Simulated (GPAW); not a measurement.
## Near-edge structure at the Rh L₃ edge of InRh (Pm-3m)

Aim: the near-edge shape at the Rh L₃ edge of InRh (Pm-3m), and what the core hole does to it.

Calculated with GPAW 26.7.0; X-ray absorption from dipole matrix elements to empty bands, plane-wave PAW LDA.

### Step 1. The structure

The structure is cubic, space group Pm-3m (No. 221). The conventional cell has a = 3.196 Å, b = 3.196 Å, c = 3.196 Å, α = 90.00°, β = 90.00°, γ = 90.00°. In has 8 Rh at 2.77 Å nearest. Nearest to Rh lie 8 In at 2.77 Å. Farther neighbours are not listed.

Coordinates:

```cif
data_structure
_symmetry_space_group_name_H-M 'Pm-3m'
_symmetry_Int_Tables_number 221
_cell_length_a 3.1960
_cell_length_b 3.1960
_cell_length_c 3.1960
_cell_angle_alpha 90.000
_cell_angle_beta 90.000
_cell_angle_gamma 90.000
_cell_volume 32.65
loop_
_atom_site_label
_atom_site_type_symbol
_atom_site_symmetry_multiplicity
_atom_site_Wyckoff_symbol
_atom_site_fract_x
_atom_site_fract_y
_atom_site_fract_z
_atom_site_occupancy
In1 In 1 b 0.50000 0.50000 0.50000 1
Rh1 Rh 1 a 0.00000 0.00000 0.00000 1
```

### Step 2. The field without a hole

A plain self-consistent run shows whether there is a gap, which decides the set-up of the core-hole run.

scf.py

```python
import numpy as np
from ase import Atoms
from ase.parallel import parprint, paropen
from gpaw import GPAW, PW, FermiDirac, Mixer, MixerDif, setup_paths
from gpaw.test import gen
setup_paths.insert(0, '.')
gen('Rh', name='nch2p', xcname='LDA', corehole=(2, 1, 0), write_xml=True)
from gpaw.mpi import world
world.barrier()

atoms = Atoms('InRh',
    cell=[[3.196, 0, 0],
     [0, 3.196, 0],
     [0, 0, 3.196]],
    scaled_positions=[[0.5, 0.5, 0.5],
     [0, 0, 0]],
    pbc=True)
atoms.calc = calc = GPAW(legacy_gpaw=True, mode=PW(430), xc='LDA', setups={1: 'nch2p'},
    kpts={'size': (8, 8, 8), 'gamma': True}, occupations=FermiDirac(0.05),
    charge=0, mixer=Mixer(0.1, 5, 50), maxiter=150,
    convergence={'density': 0.0001}, txt='scf.txt')
energy = atoms.get_potential_energy() + calc.get_reference_energy()
ef = calc.get_fermi_level()
out = dict(energy=energy, fermi=ef, forces=atoms.get_forces().tolist())
parprint(f'all-electron energy {energy:.4f} eV, Fermi level {ef:.4f} eV')
ev = np.array([[calc.get_eigenvalues(k, s) for k in range(len(calc.get_ibz_k_points()))] for s in range(calc.get_number_of_spins())])
out['homo'], out['lumo'], out['counts'] = ev[ev < ef].max(), ev[ev > ef].min(), sorted(set((ev < ef).sum((0, 2)).tolist()))
out['filled'] = (ev[:, 0] < ef).sum(1).tolist()
import json
with paropen('out.json', 'w') as f:
    json.dump(out, f)
```

Command:

```sh
> OMP_NUM_THREADS=1 mpirun -n 4 gpaw python scf.py
```

Numbers of over 12 decimals in the logs are rounded to 6 here.

The program printed:

```text
Input parameters:
  convergence: {density: 0.0001}
  kpts: {gamma: True,
         size: (8, 8, 8)}
  maxiter: 150
  mixer: {backend: pulay,
          beta: 0.1,
          method: separate,
          nmaxold: 5,
          weight: 50}
  mode: {ecut: 430.0,
         name: pw}
  occupations: {fixmagmom: False,
                name: fermi-dirac,
                width: 0.05}
  setups: {1: nch2p}

Initialize ...

[... PAW data sets ...]

Reference energy: -289843.420655  # eV

Spin-paired calculation

[... convergence settings ...]
Symmetries present (total): 48
  [... symmetry matrices ...]

512 k-points: 8 x 8 x 8 Monkhorst-Pack grid + [1/16,1/16,1/16]
35 k-points in the irreducible part of the Brillouin zone
       k-points in crystal coordinates                weights
   0:     0.00000000    0.00000000    0.00000000          1/512
   1:     0.12500000    0.00000000    0.00000000          6/512
   2:     0.12500000    0.12500000    0.00000000         12/512
   3:     0.12500000    0.12500000    0.12500000          8/512
   4:     0.25000000    0.00000000    0.00000000          6/512
   5:     0.25000000    0.12500000    0.00000000         24/512
   6:     0.25000000    0.12500000    0.12500000         24/512
   7:     0.25000000    0.25000000    0.00000000         12/512
   8:     0.25000000    0.25000000    0.12500000         24/512
   9:     0.25000000    0.25000000    0.25000000          8/512
          ...
  34:     0.50000000    0.50000000    0.50000000          1/512

Wave functions: Plane wave expansion
  Cutoff energy: 430.000 eV
  Number of coefficients (min, max): 642, 691
  Pulay-stress correction: 0.000000 eV/Ang^3 (de/decut=0.000000)
  Using FFTW library
  Wavefunction extrapolation:
    Improved wavefunction reuse through dual PAW basis

Occupation numbers: Fermi-Dirac:
  width: 0.0500  # eV

Eigensolver
   Davidson(niter=2)

Densities:
  Coarse grid: 16*16*16 grid
  Fine grid: 32*32*32 grid
  Total Charge: 0.000000

Density mixing:
  Method: separate
  Backend: pulay
  Linear mixing parameter: 0.1
  old densities: 5
  Width of damping distribution: 1.1
  Damping of long wavelength oscillations: 50

[... Hamiltonian set-up ...]
Number of atoms: 2
Number of atomic orbitals: 21
Number of bands in calculation: 21
Number of valence electrons: 28
Bands to converge: occupied

... initialized

Initializing position-dependent things.

Density initialized from atomic densities
Creating initial wave functions:
  21 bands from LCAO basis set

Positions:
   0 In     1.598000    1.598000    1.598000    ( 0.0000,  0.0000,  0.0000)
   1 Rh     0.000000    0.000000    0.000000    ( 0.0000,  0.0000,  0.0000)

Unit cell:
           periodic     x           y           z      points  spacing
  1. axis:    yes    3.196000    0.000000    0.000000    16     0.1998
  2. axis:    yes    0.000000    3.196000    0.000000    16     0.1998
  3. axis:    yes    0.000000    0.000000    3.196000    16     0.1998

  Lengths:   3.196000   3.196000   3.196000
  Angles:   90.000000  90.000000  90.000000

Effective grid spacing dv^(1/3) = 0.1998

iter:   1   -13.331976
iter:   2   -13.239064   -1.78  -1.46
iter:   3   -13.041978   -1.92  -1.51
iter:   4   -13.248420   -2.06  -1.93
iter:   5   -13.013594   -2.01  -1.71
iter:   6   -13.015186   -3.74  -2.48
iter:   7   -13.011134c  -3.71  -2.48
iter:   8   -13.008830c  -3.19  -2.66
iter:   9   -13.003834c  -4.31  -2.47
iter:  10   -13.002558c  -4.63  -2.67
iter:  11   -13.001763c  -4.29  -2.81
iter:  12   -13.001366c  -5.56  -3.31
iter:  13   -13.001198c  -5.58  -3.55
iter:  14   -13.001186c  -5.69  -3.65
iter:  15   -13.001188c  -7.26  -3.91
iter:  16   -13.001203c  -6.40  -3.89
iter:  17   -13.001177c  -6.24  -4.01c
iter:  18   -13.001186c  -6.24  -4.28c
iter:  19   -13.001178c  -6.96  -4.25c
iter:  20   -13.001176c  -7.44c -4.44c

Converged after 20 iterations.

Dipole moment: (-0.000000, 0.000000, -0.000000) |e|*Ang

Energy contributions relative to reference atoms: (reference = -289843.420655)

Kinetic:        +14.407697
Potential:      -12.980746
External:        +0.000000
XC:             -14.412853
Entropy (-ST):   -0.010850
Local:           -0.009848
SIC:             +0.000000
--------------------------
Free energy:    -13.006601
Extrapolated:   -13.001176

Showing only first 2 kpts
 Kpt  Band  Eigenvalues  Occupancy
  0    12      9.59172    2.00000
  0    13      9.59172    2.00000
  0    14     15.26234    0.00000
  0    15     15.26234    0.00000

  1    12      9.31519    2.00000
  1    13      9.57488    2.00000
  1    14     13.90091    0.00000
  1    15     15.87167    0.00000

Fermi level: 10.79510

No gap
No difference between direct/indirect transitions

Forces in eV/Ang:
  0 In   -0.00000    0.00000   -0.00000
  1 Rh    0.00000    0.00000    0.00000
Scalar-relativistic atomic LDA calculation for Rh (Rhodium, Z=45)
Core hole in 2p state (2p occupation: 6.0)
750 radial gridpoints.
|------------------------------------------------|
|------------------------------------------------|
[... the atom generator's iteration count ...]

Energy contributions:
-------------------------
Kinetic:    +4943.601068
XC:          -133.806820
Potential:  -9587.541699
-------------------------
Total:      -4777.747452

state      eigenvalue         ekin         rmax
-----------------------------------------------
1s^2.0 :  -844.799541  1071.642816        0.021
2s^2.0 :  -122.540305   219.243051        0.120
2p^6.0 :  -109.972650   210.247043        0.096
3s^2.0 :   -21.878604    59.694416        0.352
3p^6.0 :   -17.734596    55.436348        0.345
3d^10.0:   -11.061686    49.656667        0.291
4s^2.0 :    -3.031369    14.629350        0.880
4p^6.0 :    -1.857314    12.004495        0.942
4d^8.0 :    -0.225910     6.142971        1.148
5s^1.0 :    -0.168376     1.344051        2.632
5p^0.0 :    -0.035593     0.523604        3.767
-----------------------------------------------
(units: Bohr and Hartree)

Generating PAW setup
Kinetic energy of the core from tauc = 4931.106195907298
Cutoffs:
rc(s)=2.400
rc(p)=2.610
rc(d)=2.350
rc(vbar)=2.390
rc(comp)=2.290
rc(nct)=2.610

Kinetic energy of the core states: 4821.086280
Charge: 0.0
Core electrons: 30.0
Valence electrons: 15.0
Pseudo-core charge: 0.089799
Shape function alpha=1.907
Pseudo-electron charge 5.883407
state    eigenvalue         norm
--------------------------------
5s(1) :    -0.168376     1.017377
*s    :     0.831624
4p(6) :    -1.857314     0.120652
5p(0) :    -0.035593     0.998302
4d(8) :    -0.225910     0.506540
*d    :     0.774090
--------------------------------

Diagonalizing with gridspacing h=0.050

state   all-electron     PAW
-------------------------------
5s:      -0.168376    -0.168508
4p:      -1.857314    -1.857524
4d:      -0.225910    -0.226752
*f:                    0.069742
-------------------------------
all-electron energy -289856.4218 eV, Fermi level 10.7951 eV
```

Wall time 5.7 s (4 MPI ranks of Arm Neoverse V2, shared host); peak memory 0.16 GiB.

The mesh shows no gap, so the system is treated as a metal and the core electron is put at the Fermi level (neutral cell).

### Step 3. Spectrum without a core hole, Rh atom 2

Without a hole the spectrum is the empty density of states of the right symmetry on the absorber, weighted by matrix elements. It needs only the small cell and serves as the baseline. The data set with a hole of occupation 0 only carries the core orbital.

The absorber has 8 In at 2.77 Å and 6 Rh at 3.20 Å (cube and octahedron, as in bcc, site symmetry m-3m).

xas.py

```python
import numpy as np
from ase import Atoms
from ase.parallel import parprint, paropen
from gpaw import GPAW, PW, FermiDirac, Mixer, MixerDif, setup_paths
from gpaw.test import gen
setup_paths.insert(0, '.')
gen('Rh', name='nch2p', xcname='LDA', corehole=(2, 1, 0), write_xml=True)
from gpaw.mpi import world
world.barrier()

atoms = Atoms('InRh',
    cell=[[3.196, 0, 0],
     [0, 3.196, 0],
     [0, 0, 3.196]],
    scaled_positions=[[0.5, 0.5, 0.5],
     [0, 0, 0]],
    pbc=True)
atoms.calc = calc = GPAW(legacy_gpaw=True, mode=PW(430), xc='LDA', setups={1: 'nch2p'},
    kpts={'size': (11, 11, 11), 'gamma': True}, occupations=FermiDirac(0.1),
    charge=0, mixer=Mixer(0.1, 5, 50), maxiter=150,
    convergence={'density': 0.0001}, txt='scf.txt')
energy = atoms.get_potential_energy() + calc.get_reference_energy()
ef = calc.get_fermi_level()
out = dict(energy=energy, fermi=ef, forces=atoms.get_forces().tolist())
parprint(f'all-electron energy {energy:.4f} eV, Fermi level {ef:.4f} eV')
ev = np.array([[calc.get_eigenvalues(k, s) for k in range(len(calc.get_ibz_k_points()))] for s in range(calc.get_number_of_spins())])
out['homo'], out['lumo'], out['counts'] = ev[ev < ef].max(), ev[ev > ef].min(), sorted(set((ev < ef).sum((0, 2)).tolist()))
out['filled'] = (ev[:, 0] < ef).sum(1).tolist()

from ase.units import Ha
from gpaw.xas import dipole_matrix_elements
nb = int(calc.get_number_of_electrons() / 2) + 28
top = nb
nscf = calc.fixed_density(kpts={'size': (8, 8, 8), 'gamma': True},
    convergence={'eigenstates': 1.0}, txt='nscf.txt')
nscf.diagonalize_full_hamiltonian(nbands=nb)
cell = atoms.cell.array
ops = [cell.T @ U.T @ np.linalg.inv(cell.T) for U in nscf.wfs.kd.symmetry.op_scc]
E = np.arange(-25, 34, 0.1)
fwhm = np.interp(E, [4, 25], [2.13, 3.5])
Y, X, zero, highest = 0, 0, 1e9, 1e9
for spin in range(nscf.get_number_of_spins()):
    wfs = nscf.wfs
    A = dipole_matrix_elements(wfs.setups[1])
    eps = np.zeros((wfs.kd.nibzkpts, nb))
    d = np.zeros((3, A.shape[1], wfs.kd.nibzkpts, nb), complex)
    for kpt in wfs.kpt_u:
        if kpt.s == spin and 1 in kpt.P_ani:
            eps[kpt.k] = kpt.eps_n * Ha
            d[:, :, kpt.k] = (kpt.weight * wfs.nspins / 2) ** 0.5 * np.inner(A, kpt.P_ani[1])
    world.sum(eps)
    world.sum(d)
    T = np.einsum('amkn,bmkn->abkn', d, d.conj()).real
    T = sum(np.einsum('ai,ijkn,bj->abkn', R, T, R) for R in ops) / len(ops)
    empty = eps > ef
    zero, highest = min(zero, eps[empty].min()), min(highest, eps[:, top - 1].min())
    lines = [(eps, T, empty)] if spin == 0 else lines + [(eps, T, empty)]
for eps, T, empty in lines:
    f = np.einsum('aakn->akn', T).reshape(3, -1)
    x = eps.ravel() - zero
    w = np.interp(x, E, fwhm) / 2.35482
    g = np.exp(-0.5 * ((E[:, None] - x) / w) ** 2) / (w * (2 * np.pi) ** 0.5)
    Y = Y + (f * empty.ravel()) @ g.T
    X = X + (f * ~empty.ravel()) @ g.T
out.update(E=E.round(2).tolist(), xas=Y.tolist(), xes=X.tolist(), zero=zero, valid=highest - zero, nk=len(eps), nb=nb)
for i in range(0, len(E), 10):
    parprint(f'{E[i]:7.2f}', *(f'{v:10.3e}' for v in Y[:, i]))
import json
with paropen('out.json', 'w') as f:
    json.dump(out, f)
```

Command:

```sh
> OMP_NUM_THREADS=1 mpirun -n 4 gpaw python xas.py
```

The program printed:

```text
Input parameters:
  convergence: {density: 0.0001}
  kpts: {gamma: True,
         size: (11, 11, 11)}
  maxiter: 150
  mixer: {backend: pulay,
          beta: 0.1,
          method: separate,
          nmaxold: 5,
          weight: 50}
  mode: {ecut: 430.0,
         name: pw}
  occupations: {fixmagmom: False,
                name: fermi-dirac,
                width: 0.1}
  setups: {1: nch2p}

Initialize ...

[...]
*d    :     0.774090
--------------------------------

Diagonalizing with gridspacing h=0.050

state   all-electron     PAW
-------------------------------
5s:      -0.168376    -0.168508
4p:      -1.857314    -1.857524
4d:      -0.225910    -0.226752
*f:                    0.069742
-------------------------------
all-electron energy -289856.4158 eV, Fermi level 10.7592 eV
[...]
32.00  4.148e-06  4.148e-06  4.148e-06
  33.00  4.172e-06  4.172e-06  4.172e-06
[key lines of the parts left out:]
Converged after 17 iterations.
Dipole moment: (-0.000000, -0.000000, 0.000000) |e|*Ang
Free energy:    -13.012680
Fermi level: 10.75922
```

Run time: 12 s. Hardware: 4 MPI ranks; peak memory 0.23 GiB.

The Rh L₃ spectrum, Rh atom 2, no core hole (energy from the lowest empty level; intensity scaled to a mean of 1 over the first 20 eV):

| E (eV) | intensity |
| --- | --- |
| -2.0 | 0.07 |
| -1.0 | 0.63 |
| 0.0 | 1.81 |
| 1.0 | 2.05 |
| 2.0 | 1.51 |
| 3.0 | 1.40 |
| 4.0 | 1.36 |
| 5.0 | 1.22 |
| 6.0 | 1.18 |
| 7.0 | 1.12 |
| 8.0 | 0.95 |
| 9.0 | 0.75 |
| 10.0 | 0.68 |
| 11.0 | 0.68 |
| 12.0 | 0.65 |
| 13.0 | 0.67 |
| 14.0 | 0.71 |
| 15.0 | 0.69 |
| 16.0 | 0.68 |
| 17.0 | 0.70 |
| 18.0 | 0.77 |
| 19.0 | 0.84 |
| 20.0 | 0.84 |
| 21.0 | 0.78 |
| 22.0 | 0.75 |
| 23.0 | 0.75 |
| 24.0 | 0.76 |
| 25.0 | 0.78 |
| 26.0 | 0.81 |
| 27.0 | 0.81 |
| 28.0 | 0.78 |
| 29.0 | 0.72 |
| 30.0 | 0.65 |
| 31.0 | 0.58 |
| 32.0 | 0.54 |

Main maxima below 30 eV (height): 0.6 eV (2.14), 19.4 eV (0.85) and 26.6 eV (0.81). At an L edge the dipole rule selects empty d (and weakly s) states on the absorber, and the strong line at the onset measures the empty part of its d band.

The same matrix elements for filled bands give the Rh L₃ emission of Rh atom 2 (ground-state approximation; energy from the lowest empty level, largest value 1):

| E (eV) | emission |
| --- | --- |
| -24.00 | 0.00 |
| -23.25 | 0.00 |
| -22.50 | 0.00 |
| -21.75 | 0.00 |
| -21.00 | 0.00 |
| -20.25 | 0.00 |
| -19.50 | 0.00 |
| -18.75 | 0.00 |
| -18.00 | 0.00 |
| -17.25 | 0.00 |
| -16.50 | 0.00 |
| -15.75 | 0.00 |
| -15.00 | 0.00 |
| -14.25 | 0.00 |
| -13.50 | 0.00 |
| -12.75 | 0.00 |
| -12.00 | 0.00 |
| -11.25 | 0.00 |
| -10.50 | 0.00 |
| -9.75 | 0.00 |
| -9.00 | 0.00 |
| -8.25 | 0.01 |
| -7.50 | 0.02 |
| -6.75 | 0.04 |
| -6.00 | 0.06 |
| -5.25 | 0.12 |
| -4.50 | 0.27 |
| -3.75 | 0.52 |
| -3.00 | 0.81 |
| -2.25 | 0.99 |
| -1.50 | 0.90 |
| -0.75 | 0.57 |
| 0.00 | 0.23 |
| 0.75 | 0.06 |
| 1.50 | 0.01 |
| 2.25 | 0.00 |
| 3.00 | 0.00 |

Emission maxima: -2.0 eV (1.00).

### Step 4. Reference energy of the supercell

The photon energy needs a difference of total energies, so the cell and mesh of the coming hole run are first run without a hole.

Changes to scf.py since step 2:

```diff
@@ -10,11 +10,27 @@
 
-atoms = Atoms('InRh',
-    cell=[[3.196, 0, 0],
-     [0, 3.196, 0],
-     [0, 0, 3.196]],
-    scaled_positions=[[0.5, 0.5, 0.5],
-     [0, 0, 0]],
+atoms = Atoms('In9Rh9',
+    cell=[[3.196, 0, 6.392],
+     [-6.392, 3.196, 0],
+     [0, -6.392, 3.196]],
+    scaled_positions=[[0.38888889, 0.94444444, 0.72222222],
+     [0.83333333, 0.16666667, 0.83333333],
+     [0.72222222, 0.61111111, 0.05555556],
+     [0.61111111, 0.05555556, 0.27777778],
+     [0.27777778, 0.38888889, 0.94444444],
+     [0.5, 0.5, 0.5],
+     [0.16666667, 0.83333333, 0.16666667],
+     [0.05555556, 0.27777778, 0.38888889],
+     [0.94444444, 0.72222222, 0.61111111],
+     [0, 0, 0],
+     [0.44444444, 0.22222222, 0.11111111],
+     [0.33333333, 0.66666667, 0.33333333],
+     [0.22222222, 0.11111111, 0.55555556],
+     [0.88888889, 0.44444444, 0.22222222],
+     [0.11111111, 0.55555556, 0.77777778],
+     [0.77777778, 0.88888889, 0.44444444],
+     [0.66666667, 0.33333333, 0.66666667],
+     [0.55555556, 0.77777778, 0.88888889]],
     pbc=True)
-atoms.calc = calc = GPAW(legacy_gpaw=True, mode=PW(430), xc='LDA', setups={1: 'nch2p'},
-    kpts={'size': (8, 8, 8), 'gamma': True}, occupations=FermiDirac(0.05),
+atoms.calc = calc = GPAW(legacy_gpaw=True, mode=PW(430), xc='LDA', setups={9: 'nch2p'},
+    kpts={'size': (4, 4, 4), 'gamma': True}, occupations=FermiDirac(0.1),
     charge=0, mixer=Mixer(0.1, 5, 50), maxiter=150,
```

Command:

```sh
> OMP_NUM_THREADS=1 mpirun -n 4 gpaw python scf.py
```

The program printed:

```text
Input parameters:
  convergence: {density: 0.0001}
  kpts: {gamma: True,
         size: (4, 4, 4)}
  maxiter: 150
  mixer: {backend: pulay,
          beta: 0.1,
          method: separate,
          nmaxold: 5,
          weight: 50}
  mode: {ecut: 430.0,
         name: pw}
  occupations: {fixmagmom: False,
                name: fermi-dirac,
                width: 0.1}
  setups: {9: nch2p}

Initialize ...

[...]
*s    :     0.831624
4p(6) :    -1.857314     0.120652
5p(0) :    -0.035593     0.998302
4d(8) :    -0.225910     0.506540
*d    :     0.774090
--------------------------------

Diagonalizing with gridspacing h=0.050

state   all-electron     PAW
-------------------------------
5s:      -0.168376    -0.168508
4p:      -1.857314    -1.857524
4d:      -0.225910    -0.226752
*f:                    0.069742
-------------------------------
all-electron energy -2608707.7273 eV, Fermi level 10.7420 eV
[key lines of the parts left out:]
Converged after 17 iterations.
Dipole moment: (0.000000, 0.000000, -0.000000) |e|*Ang
Free energy:   -117.097015
Fermi level: 10.74204
```

Wall time 2.5 min (4 MPI ranks); peak memory 0.45 GiB.

Reference energy: -2608707.727 eV with the cores included.

(Part 1 of 3 ends here.)

[Banner, clock and machine lines of the logs are left out without a mark of their own.]

[Logs are printed without paths, hosts, clocks, repeated set-up lines and the standing remarks that a program may print on its own settings, such as how far it seeks lower states.]

[Hosts, paths, dates, database ids (printed as entryN), source tags and the programs' standing remarks are cut or masked in the printed files.]

[Lists of maxima count a maximum above −3 eV only where it reaches 4 % of the highest in the window and stands out from its surroundings by 2 % of it (1.5 % where it reaches 55 %); shoulders and weaker maxima are passed over, and of the rest the first, up to two pre-edge ones and the few strongest are named.]
